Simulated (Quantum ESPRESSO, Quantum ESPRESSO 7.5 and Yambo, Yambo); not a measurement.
**GaN (F-43m): Bethe-Salpeter spectra with Yambo**

How far does the k mesh set the exciton binding of GaN (F-43m)?

Method: PBE and many-body steps on it, plane waves, in Quantum ESPRESSO 7.5 and Yambo 5.3.0.

Report form: the programs' logs are mostly left out.

### 1. Set-up

It takes space group F-43m (No. 216, cubic). Conventional cell: a = 4.507 Å, b = 4.507 Å, c = 4.507 Å, α = 90.00°, β = 90.00°, γ = 90.00°. Nearest to Ga lie 4 N at 1.95 Å. Nearest to N lie 4 Ga at 1.95 Å. Farther neighbours and most contacts between anions are not listed.

The cell and positions are those that the Materials Project relaxed with its own functionals (PBE, PBE+U or r2SCAN), kept fixed. This is not the form that GaN usually takes at ambient conditions.

### 2. Empty states on the mesh, 4×4×4 mesh, 64 bands

This step: Quantum ESPRESSO 7.5; DFT, PBE, plane waves, norm-conserving pseudopotentials.

The sums over transitions need many empty states on a uniform mesh; this step solves for them.

pw.in reads:

```
&control
  calculation = 'nscf'
  prefix = 'x'
  outdir = 'o'
  pseudo_dir = 'pseudo'
/
&system
  ibrav = 0
  nat = 2
  ntyp = 2
  ecutwfc = 104.0
  nbnd = 64
  force_symmorphic = .true.
/
&electrons
  conv_thr = 1e-9
  electron_maxstep = 80
  diago_full_acc = .true.
  diago_thr_init = 5e-6
/
ATOMIC_SPECIES
  Ga 69.723 Ga.upf
  N 14.007 N.upf
CELL_PARAMETERS angstrom
  0.0000000000 2.2535006075 2.2535006075
  2.2535006075 0.0000000000 2.2535006075
  2.2535006075 2.2535006075 0.0000000000
ATOMIC_POSITIONS crystal
  Ga 0.0000000000 0.0000000000 0.0000000000
  N 0.7500000000 0.7500000000 0.7500000000
K_POINTS automatic
  4 4 4 0 0 0
```

Command:

```bash
OMP_NUM_THREADS=1 mpirun -n 8 pw.x -nk 4 -in pw.in > pw.out
```

Wall time 1.9 s (8 MPI ranks of Arm Neoverse V2, shared host); peak memory 0.05 GiB.

Numbers from this step:

| Property | Result |
| --- | --- |
| gap | 1.753 eV |
| k of the valence top | 0, 0, 0 |
| k of the conduction bottom | 0, 0, 0 |
| least direct gap | 1.753 eV |
| k points computed | 8 |
| lowest point of the top converged band, above the valence top | 77.4474 eV |

On this mesh the gap is 1.753 eV.

The density comes from a self-consistent run that is not shown.

### 3. Conversion and set-up

This step: Yambo 5.3.0; conversion and set-up on PBE, plane waves, norm-conserving pseudopotentials.

The states are converted to the many-body program's format and the q mesh is built.

Command:

```bash
(cd o/x.save; p2y > p2y.log; mv SAVE ../..); yambo > setup.log
```

Hardware: 1 MPI rank.

### 4. Screening and self-energy, 4×4×4 mesh, 64 bands, screening to 163.3 eV

G0W0 replaces the xc potential by the self-energy, built once from these orbitals. Only a window of levels is corrected, while the sums run over the empty bands that the input names.

This step: G0W0 on PBE, plane waves, norm-conserving pseudopotentials.

gw1.in reads:

```
HF_and_locXC
gw0
dyson
ppa
em1d
rim_cut
RandQpts= 1000000
RandGvec= 1 RL
EXXRLvcs= 104 Ry
VXCRLvcs= 416 Ry
Chimod= "HARTREE"
% BndsRnXp
 1 | 64 |
%
NGsBlkXp= 12 Ry
% LongDrXp
 1 | 1 | 1 |
%
% GbndRnge
 1 | 64 |
%
DysSolver= "n"
ExtendOut
PPAPntXp= 27.21138 eV
% QPkrange
 1 | 1 | 12 | 15 |
%
```

Command:

```bash
OMP_NUM_THREADS=1 mpirun -n 8 yambo -F gw1.in -J gw1 -C gw1 > gw1.log
```

Numbers from this step:

| Property | Result |
| --- | --- |
| G0W0 gap on the points computed | 2.530 eV |
| starting gap on the mesh | 1.753 eV |
| k of the valence top | 0, 0, 0 |
| k of the conduction bottom | 0, 0, 0 |
| least direct G0W0 gap on the computed points | 2.530 eV |

The gap on the mesh goes from 1.75 eV to 2.53 eV, a correction of +0.78 eV.

The gap opens by 0.778 eV; the next steps shift the empty bands rigidly by 0.778 eV.

### 5. Empty states on the mesh, 4×4×4 mesh, 21 bands

This step: Quantum ESPRESSO 7.5; DFT, PBE, plane waves, norm-conserving pseudopotentials.

Edit pw.in of step 2 so:

```diff
@@ -11,3 +11,3 @@
   ecutwfc = 104.0
-  nbnd = 64
+  nbnd = 21
   force_symmorphic = .true.
```

Command:

```bash
OMP_NUM_THREADS=1 mpirun -n 8 pw.x -nk 4 -in pw.in > pw.out
```

The job ended after 1 s (8 MPI ranks; peak memory 0.05 GiB).

This step gave:

```yaml
gap: 1.753 eV
k_of_the_valence_top: 0, 0, 0
k_of_the_conduction_bottom: 0, 0, 0
least_direct_gap: 1.753 eV
k_points_computed: 8
lowest_point_of_the_top_converged_band_above_the_valence_top: 18.82 eV
```

On this mesh the gap is 1.753 eV.

### 6. Conversion and set-up

This step: Yambo 5.3.0; conversion and set-up on PBE, plane waves, norm-conserving pseudopotentials.

Command:

```bash
(cd o/x.save; p2y > p2y.log; mv SAVE ../..); yambo > setup.log
```

### 7. Excitons

Optical absorption needs the electron-hole interaction, solved here in a basis of vertical transitions on the mesh.

This step: Bethe-Salpeter equation on PBE with a scissors shift, plane waves, norm-conserving pseudopotentials.

bse3.in reads:

```
optics
bss
bse
em1s
dipoles
rim_cut
RandQpts= 1000000
RandGvec= 1 RL
Chimod= "HARTREE"
BSKmod= "SEX"
BSEmod= "resonant"
BSSmod= "d"
BSENGexx= 20 Ry
BSENGBlk= 4 Ry
% BSEQptR
 1 | 1 |
%
% BSEBands
 11 | 14 |
%
% BEnRange
 0 | 5 | eV
%
% BDmRange
 0.1 | 0.1 | eV
%
BEnSteps= 101
% BLongDir
 1 | 0 | 0 |
%
% BndsRnXs
 5 | 21 |
%
NGsBlkXs= 4 Ry
% LongDrXs
 1 | 1 | 1 |
%
% KfnQP_E
 0.778 | 1.0 | 1.0 |
%
WRbsWF
FFTGvecs= 47 Ry
```

Command:

```bash
OMP_NUM_THREADS=1 mpirun -n 8 yambo -F bse3.in -J bse3 -C bse3 > bse3.log
```

Numbers from this step:

```
transitions in the window                                      : 192
direct gap of the transition levels                            : 2.531 eV
lowest state                                                   : 2.210 eV
first strong exciton (over a fiftieth of the strongest listed) : 2.210 eV
binding of the lowest state below the direct gap               : 0.3207 eV
Coulomb term of one mesh cell                                  : 0.3988 eV
```

The binding is 0.80 times the screened Coulomb term of one mesh cell (0.40 eV), so it is not shown settled.

The lowest state lies at 2.210 eV, 0.321 eV under the direct gap.

Lines within 3 meV are set at the lowest of them, and the highest group, which the list may cut short, is left out. Lines of the exciton spectrum (strongest = 100):

```tsv
position (eV)	lines merged	strength, relative
2.210	3	88
4.941	3	100
5.035	3	0.0
5.052	2	0.0
5.069	3	0.0
5.079	2	0.0
5.095	3	0.1
6.072	3	44
```

The ε₂ has structure finer than the step of the table below, so its rows give means over 0.2 eV, whole bins alone (the curve runs from 0 to 5 eV). Peaks (eV: height): BSE 2.20: 32.0, 4.95: 36.9; no electron-hole interaction 2.55: 26.7.

Field along x; broadening 0.1 eV; transition window only. Limits: finite bands, cutoff and mesh; no spin-orbit coupling; coarse k mesh; exciton not shown settled in the k mesh. Table of ε₂ by photon energy; means over each step:

```tsv
photon energy (eV)	BSE	no electron-hole interaction
0.2	0.111	0.0760
0.4	0.132	0.0877
0.6	0.161	0.103
0.8	0.202	0.123
1.0	0.264	0.151
1.2	0.364	0.192
1.4	0.544	0.255
1.6	0.926	0.362
1.8	1.99	0.564
2.0	7.05	1.03
2.2	25.0	2.58
2.4	8.47	12.1
2.6	2.24	18.3
2.8	1.05	3.85
3.0	0.663	1.35
3.2	0.503	0.721
3.4	0.441	0.485
3.6	0.438	0.383
3.8	0.486	0.343
4.0	0.605	0.341
4.2	0.857	0.375
4.4	1.45	0.454
4.6	3.37	0.619
4.8	14.9	0.986
```

### 8. Triplet (no exchange term)

bse4.in, as its differences from bse3.in of step 7:

```diff
@@ -12,3 +12,3 @@
 BSSmod= "d"
-BSENGexx= 20 Ry
+BSENGexx= 1 RL
 BSENGBlk= 4 Ry
```

Command:

```bash
OMP_NUM_THREADS=1 mpirun -n 8 yambo -F bse4.in -J bse4,bse3_W -C bse4 > bse4.log
```

The lowest triplet lies at 2.153 eV; without spin-orbit coupling triplets are dark, so no spectrum is read.

### 9. Empty states on the mesh, 6×6×6 mesh, 21 bands

This step: Quantum ESPRESSO 7.5; DFT, PBE, plane waves, norm-conserving pseudopotentials.

Edit pw.in of step 5 so:

```diff
@@ -31,2 +31,2 @@
 K_POINTS automatic
-  4 4 4 0 0 0
+  6 6 6 0 0 0
```

Command:

```bash
OMP_NUM_THREADS=1 mpirun -n 8 pw.x -nk 4 -in pw.in > pw.out
```

Run time: 1.3 s. Hardware: 8 MPI ranks; peak memory 0.05 GiB; 9.3 s of CPU time.

This step gave:

* gap: 1.753 eV
* k of the valence top: 0, 0, 0
* k of the conduction bottom: 0, 0, 0
* least direct gap: 1.753 eV
* k points computed: 16
* lowest point of the top converged band, above the valence top: 18.82 eV

On this mesh the gap is 1.753 eV.

### 10. Conversion and set-up

This step: Yambo 5.3.0; conversion and set-up on PBE, plane waves, norm-conserving pseudopotentials.

Command:

```bash
(cd o/x.save; p2y > p2y.log; mv SAVE ../..); yambo > setup.log
```

### 11. k mesh (6×6×6)

This step: Bethe-Salpeter equation on PBE with a scissors shift, plane waves, norm-conserving pseudopotentials.

bse6.in, as its differences from bse4.in of step 8:

```diff
@@ -12,3 +12,3 @@
 BSSmod= "d"
-BSENGexx= 1 RL
+BSENGexx= 20 Ry
 BSENGBlk= 4 Ry
```

Command:

```bash
OMP_NUM_THREADS=1 mpirun -n 8 yambo -F bse6.in -J bse6 -C bse6 > bse6.log
```

Numbers from this step:

* transitions in the window: 648
* direct gap of the transition levels: 2.531 eV
* lowest state: 2.211 eV
* first strong exciton (over a fiftieth of the strongest listed): 2.211 eV
* binding of the lowest state below the direct gap: 0.3199 eV
* Coulomb term of one mesh cell: 0.3748 eV

The binding is 0.85 times the screened Coulomb term of one mesh cell (0.37 eV), so it is not shown settled.

The lowest state lies at 2.211 eV, 0.320 eV under the direct gap.

### 12. Triplet (no exchange term)

bse7.in, as its differences from bse6.in of step 11:

```diff
@@ -12,3 +12,3 @@
 BSSmod= "d"
-BSENGexx= 20 Ry
+BSENGexx= 1 RL
 BSENGBlk= 4 Ry
```

Command:

```bash
OMP_NUM_THREADS=1 mpirun -n 8 yambo -F bse7.in -J bse7,bse6_W -C bse7 > bse7.log
```

The lowest triplet lies at 2.191 eV; without spin-orbit coupling triplets are dark, so no spectrum is read.

### 13. Empty states on the mesh, 8×8×8 mesh, 21 bands

This step: Quantum ESPRESSO 7.5; DFT, PBE, plane waves, norm-conserving pseudopotentials.

Edit pw.in of step 9 so:

```diff
@@ -31,2 +31,2 @@
 K_POINTS automatic
-  6 6 6 0 0 0
+  8 8 8 0 0 0
```

Command:

```bash
OMP_NUM_THREADS=1 mpirun -n 8 pw.x -nk 4 -in pw.in > pw.out
```

The job ended after 1.8 s (8 MPI ranks; peak memory 0.05 GiB).

Numbers from this step:

| Item | Value |
| --- | --- |
| gap | 1.753 eV |
| k of the valence top | 0, 0, 0 |
| k of the conduction bottom | 0, 0, 0 |
| least direct gap | 1.753 eV |
| k points computed | 29 |
| lowest point of the top converged band, above the valence top | 18.82 eV |

On this mesh the gap is 1.753 eV.

### 14. Conversion and set-up

This step: Yambo 5.3.0; conversion and set-up on PBE, plane waves, norm-conserving pseudopotentials.

Command:

```bash
(cd o/x.save; p2y > p2y.log; mv SAVE ../..); yambo > setup.log
```

### 15. k mesh (8×8×8)

This step: Bethe-Salpeter equation on PBE with a scissors shift, plane waves, norm-conserving pseudopotentials.

bse9.in, as its differences from bse7.in of step 12:

```diff
@@ -12,3 +12,3 @@
 BSSmod= "d"
-BSENGexx= 1 RL
+BSENGexx= 20 Ry
 BSENGBlk= 4 Ry
```

Command:

```bash
OMP_NUM_THREADS=1 mpirun -n 8 yambo -F bse9.in -J bse9 -C bse9 > bse9.log
```

Numbers from this step:

| Item | Value |
| --- | --- |
| transitions in the window | 1536 |
| direct gap of the transition levels | 2.531 eV |
| lowest state | 2.264 eV |
| first strong exciton (over a fiftieth of the strongest listed) | 2.264 eV |
| binding of the lowest state below the direct gap | 0.2672 eV |
| Coulomb term of one mesh cell | 0.3079 eV |

The binding is 0.87 times the screened Coulomb term of one mesh cell (0.31 eV), so it is not shown settled.

The lowest state lies at 2.264 eV, 0.267 eV under the direct gap.

The ε₂ has structure finer than the step of the table below, so its rows give means over 0.2 eV, whole bins alone (the curve runs from 0 to 5 eV). Peaks (eV: height): BSE 2.25: 4.65, 3.50: 8.91, 4.25: 3.28, 4.65: 4.71; no electron-hole interaction 2.55: 3.41, 3.85: 5.83, 4.50: 2.40, 4.90: 2.87.

Field along x; broadening 0.1 eV; transition window only. Limits: finite bands, cutoff and mesh; no spin-orbit coupling; exciton not shown settled in the k mesh. ε₂ against photon energy; means over each step:

```tsv
photon energy (eV)	BSE	no electron-hole interaction
0.2	0.0410	0.0285
0.4	0.0462	0.0315
0.6	0.0527	0.0350
0.8	0.0612	0.0394
1.0	0.0729	0.0452
1.2	0.0901	0.0528
1.4	0.118	0.0638
1.6	0.169	0.0808
1.8	0.289	0.111
2.0	0.744	0.175
2.2	3.23	0.376
2.4	2.06	1.58
2.6	0.587	2.37
2.8	0.420	0.580
3.0	0.528	0.302
3.2	1.11	0.293
3.4	4.84	0.438
3.6	5.22	1.16
3.8	1.35	4.48
4.0	1.14	2.07
4.2	2.69	0.807
4.4	1.95	1.43
4.6	3.72	1.73
4.8	2.52	1.72
```

### 16. Triplet (no exchange term)

bse10.in, as its differences from bse9.in of step 15:

```diff
@@ -12,3 +12,3 @@
 BSSmod= "d"
-BSENGexx= 20 Ry
+BSENGexx= 1 RL
 BSENGBlk= 4 Ry
```

Command:

```bash
OMP_NUM_THREADS=1 mpirun -n 8 yambo -F bse10.in -J bse10,bse9_W -C bse10 > bse10.log
```

The lowest triplet lies at 2.254 eV; without spin-orbit coupling triplets are dark, so no spectrum is read.

### 17. Empty states on the mesh, 10×10×10 mesh, 21 bands

This step: Quantum ESPRESSO 7.5; DFT, PBE, plane waves, norm-conserving pseudopotentials.

Edit pw.in of step 13 so:

```diff
@@ -31,2 +31,2 @@
 K_POINTS automatic
-  8 8 8 0 0 0
+  10 10 10 0 0 0
```

Command:

```bash
OMP_NUM_THREADS=1 mpirun -n 8 pw.x -nk 4 -in pw.in > pw.out
```

It took 2.2 s on 8 MPI ranks; peak memory 0.35 GiB.

Numbers from this step:

```
gap                                                           : 1.753 eV
k of the valence top                                          : 0, 0, 0
k of the conduction bottom                                    : 0, 0, 0
least direct gap                                              : 1.753 eV
k points computed                                             : 47
lowest point of the top converged band, above the valence top : 18.82 eV
```

On this mesh the gap is 1.753 eV.

### 18. Conversion and set-up

This step: Yambo 5.3.0; conversion and set-up on PBE, plane waves, norm-conserving pseudopotentials.

Command:

```bash
(cd o/x.save; p2y > p2y.log; mv SAVE ../..); yambo > setup.log
```

### 19. k mesh (10×10×10)

This step: Bethe-Salpeter equation on PBE with a scissors shift, plane waves, norm-conserving pseudopotentials.

bse12.in, as its differences from bse10.in of step 16:

```diff
@@ -12,3 +12,3 @@
 BSSmod= "d"
-BSENGexx= 1 RL
+BSENGexx= 20 Ry
 BSENGBlk= 4 Ry
```

Command:

```bash
OMP_NUM_THREADS=1 mpirun -n 8 yambo -F bse12.in -J bse12 -C bse12 > bse12.log
```

Hardware: 8 MPI ranks.

This step gave:

* transitions in the window: 3000
* direct gap of the transition levels: 2.531 eV
* lowest state: 2.309 eV
* first strong exciton (over a fiftieth of the strongest listed): 2.309 eV
* binding of the lowest state below the direct gap: 0.2215 eV
* Coulomb term of one mesh cell: 0.2528 eV

The binding is 0.88 times the screened Coulomb term of one mesh cell (0.25 eV), so it is not shown settled.

The lowest state lies at 2.309 eV, 0.221 eV under the direct gap.

### 20. Triplet (no exchange term)

bse13.in, as its differences from bse12.in of step 19:

```diff
@@ -12,3 +12,3 @@
 BSSmod= "d"
-BSENGexx= 20 Ry
+BSENGexx= 1 RL
 BSENGBlk= 4 Ry
```

Command:

```bash
OMP_NUM_THREADS=1 mpirun -n 8 yambo -F bse13.in -J bse13,bse12_W -C bse13 > bse13.log
```

The lowest triplet lies at 2.304 eV; without spin-orbit coupling triplets are dark, so no spectrum is read.

### 21. Empty states on the mesh, 12×12×12 mesh, 21 bands

This step: Quantum ESPRESSO 7.5; DFT, PBE, plane waves, norm-conserving pseudopotentials.

Edit pw.in of step 17 so:

```diff
@@ -31,2 +31,2 @@
 K_POINTS automatic
-  10 10 10 0 0 0
+  12 12 12 0 0 0
```

Command:

```bash
OMP_NUM_THREADS=1 mpirun -n 8 pw.x -nk 4 -in pw.in > pw.out
```

It took 3 s on 8 MPI ranks; peak memory 0.35 GiB; 22 s of CPU time.

This step gave:

* gap: 1.753 eV
* k of the valence top: 0, 0, 0
* k of the conduction bottom: 0, 0, 0
* least direct gap: 1.753 eV
* k points computed: 72
* lowest point of the top converged band, above the valence top: 18.82 eV

On this mesh the gap is 1.753 eV.

### 22. Conversion and set-up

This step: Yambo 5.3.0; conversion and set-up on PBE, plane waves, norm-conserving pseudopotentials.

Command:

```bash
(cd o/x.save; p2y > p2y.log; mv SAVE ../..); yambo > setup.log
```

(Part 1 of 2 ends here.)

[Paths, hosts, dates, memory and timing lines, banners, echoed tables and standing remarks are left out of the program output.]

[Logs are printed without paths, hosts, clocks, repeated set-up lines and the standing remarks that a program may print on its own settings, such as how far it seeks lower states.]

[Runs of the session that timed out or met a known fault of the program may be left out.]

[Hosts, paths, dates, database ids (printed as entryN), source tags and the programs' standing remarks are cut or masked in the printed files.]
